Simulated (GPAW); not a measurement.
# The basis that the transmission of CO in line between two Ca chains needs

Aim: T(E), conductance and thermopower of CO in line between two Ca chains, and what cheaper settings cost in accuracy.

Calculated with GPAW 26.7.0; GPAW LCAO, PAW setups; Landauer transmission from Green's functions with principal layers (ASE), zero bias.

Most raw output is cut from this account.

### 1. Set-up

The cell holds 12 atoms: 10 Ca, 1 C and 1 O. Its edges and angles: a = 9.000 Å, b = 9.000 Å, c = 41.051 Å, α = 90.0°, β = 90.0°, γ = 90.0°. Regions: left lead, 5 atoms (5 Ca); channel, 2 atoms (1 C and 1 O); right lead, 5 atoms (5 Ca). Vacuum lies along a and b. The structure is stacked along c, and the current runs across the ab planes.

### 2. Double-zeta polarised basis

Localised orbitals split the wire into layers that couple to their neighbours alone, which is what the Green's function method needs; double zeta with polarisation is the usual level for numbers.

run.py reads:

```python
import json
import numpy as np
from ase import Atoms
from ase.transport.calculators import TransportCalculator
from gpaw import GPAW, FermiDirac
from gpaw.lcao.tools import get_lcao_hamiltonian
from scipy.linalg import eigh

# The junction with lead layers at both ends, along the third cell vector
device = Atoms(
    ['Ca', 'Ca', 'Ca', 'Ca', 'Ca', 'C', 'O', 'Ca', 'Ca', 'Ca', 'Ca', 'Ca'],
    positions=[
        [4.50000, 4.50000, 1.95000],
        [4.50000, 4.50000, 5.85000],
        [4.50000, 4.50000, 9.75000],
        [4.50000, 4.50000, 13.65000],
        [4.50000, 4.50000, 17.55000],
        [4.50000, 4.50000, 20.00050],
        [4.50000, 4.50000, 21.16050],
        [4.50000, 4.50000, 23.50090],
        [4.50000, 4.50000, 27.40090],
        [4.50000, 4.50000, 31.30090],
        [4.50000, 4.50000, 35.20090],
        [4.50000, 4.50000, 39.10090]],
    cell=[[9.0, 0.0, 0.0], [0.0, 9.0, 0.0], [0.0, 0.0, 41.0509]],
    pbc=True)

# One principal layer of the lead: the first 3 atoms of the device
lead = Atoms(
    ['Ca', 'Ca', 'Ca'],
    positions=[
        [4.50000, 4.50000, 1.95000],
        [4.50000, 4.50000, 5.85000],
        [4.50000, 4.50000, 9.75000]],
    cell=[[9.0, 0.0, 0.0], [0.0, 9.0, 0.0], [0.0, 0.0, 11.7]],
    pbc=True)

settings = dict(mode='lcao', basis='dzp', xc='PBE', h=0.18,
                occupations=FermiDirac(0.1), maxiter=250,
                mixer=dict(beta=0.1, nmaxold=8, weight=100.0),
                convergence=dict(density=0.0001))
energies = np.arange(-2, 2 + 1e-9, 0.05)
eta = 0.0001
n1, n2 = 1, 1
# k and -k transmit alike, so half of the mesh across the current serves
mesh = [(i, j) for i in range(n1) for j in range(n2) if (i, j) <= (-i % n1, -j % n2)]
weights = np.array([1 if (i, j) == (-i % n1, -j % n2) else 2 for i, j in mesh]) / (n1 * n2)

# [... helper functions left out ...]
fermi_lead = ground_state(lead, (1, 1, 10), 'lead.txt')
fermi_device = ground_state(device, (1, 1, 2), 'device.txt')
# [... loop over the mesh left out, but for ...]
        # Shift the lead onto the potential of the device's first layer
        shift = ((H[:, 0, 0] - H0[:, 0, 0]) / S0[0, 0]).real.mean()
# [...]
kT = 8.617333e-5 * 77
bias = [0.1, 0.2, 0.5, 1.0, 1.5, 2.0]
# [... integrals and printing left out ...]
```

Command:

```
> OMP_NUM_THREADS=1 OPENBLAS_NUM_THREADS=1 python run.py
```

Elapsed: 4.4 min, on 1 thread of Arm Neoverse V2, shared host; peak memory 2 GiB.

The run ended with an error.

The program's message: “LinAlgError: Array must not contain infs or NaNs”

### 3. GPAW, szp

One radial function a shell plus polarisation makes the matrices smaller; the question is what that costs.

Edit run.py of step 2 so:

```diff
@@ -37,3 +37,3 @@
 
-settings = dict(mode='lcao', basis='dzp', xc='PBE', h=0.18,
+settings = dict(mode='lcao', basis='szp(dzp)', xc='PBE', h=0.18,
                 occupations=FermiDirac(0.1), maxiter=250,
```

It took 8.3 min on 1 thread; peak memory 1.9 GiB.

The run ended with an error.

The program's message: “LinAlgError: Array must not contain infs or NaNs”

### 4. GPAW, sz

One function for each valence shell of the setup, as for a first survey of a large system.

Edit run.py of step 3 so:

```diff
@@ -37,3 +37,3 @@
 
-settings = dict(mode='lcao', basis='szp(dzp)', xc='PBE', h=0.18,
+settings = dict(mode='lcao', basis='sz(dzp)', xc='PBE', h=0.18,
                 occupations=FermiDirac(0.1), maxiter=250,
```

Elapsed: 4.1 min, on 1 thread; peak memory 1.8 GiB.

The run ended with an error.

The program's message: “LinAlgError: Array must not contain infs or NaNs”

### 5. revPBE in the dzp basis

Back in the dzp basis, the functional changes from PBE to revPBE, to set the spread between functionals beside that between bases.

Edit run.py of step 4 so:

```diff
@@ -37,3 +37,3 @@
 
-settings = dict(mode='lcao', basis='sz(dzp)', xc='PBE', h=0.18,
+settings = dict(mode='lcao', basis='dzp', xc='revPBE', h=0.18,
                 occupations=FermiDirac(0.1), maxiter=250,
```

Elapsed: 20 min, on 1 thread; peak memory 2 GiB.

The run stopped without converging, so none of its numbers is a property of the system.

### 6. Temperature 700

Temperature enters only through the Fermi window.

Edit run.py of step 5 so:

```diff
@@ -37,3 +37,3 @@
 
-settings = dict(mode='lcao', basis='dzp', xc='revPBE', h=0.18,
+settings = dict(mode='lcao', basis='dzp', xc='PBE', h=0.18,
                 occupations=FermiDirac(0.1), maxiter=250,
@@ -55,3 +55,3 @@
 # [...]
-kT = 8.617333e-5 * 77
+kT = 8.617333e-5 * 700
 bias = [0.1, 0.2, 0.5, 1.0, 1.5, 2.0]
```

Run time: 4.4 min. Hardware: 1 thread; peak memory 2 GiB.

The run ended with an error.

The program's message: “LinAlgError: Array must not contain infs or NaNs”

### 7. Another change of settings

A last run, with other settings again.

Edit run.py of step 6 so:

```diff
@@ -27,10 +27,8 @@
 
-# One principal layer of the lead: the first 3 atoms of the device
+# One principal layer of the lead: the first 1 atoms of the device
 lead = Atoms(
-    ['Ca', 'Ca', 'Ca'],
+    ['Ca'],
     positions=[
-        [4.50000, 4.50000, 1.95000],
-        [4.50000, 4.50000, 5.85000],
-        [4.50000, 4.50000, 9.75000]],
-    cell=[[9.0, 0.0, 0.0], [0.0, 9.0, 0.0], [0.0, 0.0, 11.7]],
+        [4.50000, 4.50000, 1.95000]],
+    cell=[[9.0, 0.0, 0.0], [0.0, 9.0, 0.0], [0.0, 0.0, 3.9]],
     pbc=True)
@@ -38,3 +36,3 @@
 settings = dict(mode='lcao', basis='dzp', xc='PBE', h=0.18,
-                occupations=FermiDirac(0.1), maxiter=250,
+                occupations=FermiDirac(0.1), maxiter=60,
                 mixer=dict(beta=0.1, nmaxold=8, weight=100.0),
@@ -55,3 +53,3 @@
 # [...]
-kT = 8.617333e-5 * 700
+kT = 8.617333e-5 * 77
 bias = [0.1, 0.2, 0.5, 1.0, 1.5, 2.0]
```

The job ended after 40 s (1 thread; peak memory 0.27 GiB).

The run stopped without converging, so none of its numbers is a property of the system.

The fault put into the input: a principal layer that is too short, under a cap of 60 iterations, which ended the run (n_lead = 1 and period = 3.9).

### 8. Summary of results

**Reading.** No run of this session gave a sound result, so the opening question stays open. Put into the input on purpose: a principal layer that is too short, under a cap of 60 iterations, which ended the run.

[Logs are printed without paths, hosts, clocks, repeated set-up lines and the standing remarks that a program may print on its own settings, such as how far it seeks lower states.]

[Hosts, paths, dates, database ids (printed as entryN), source tags and the programs' standing remarks are cut or masked in the printed files.]
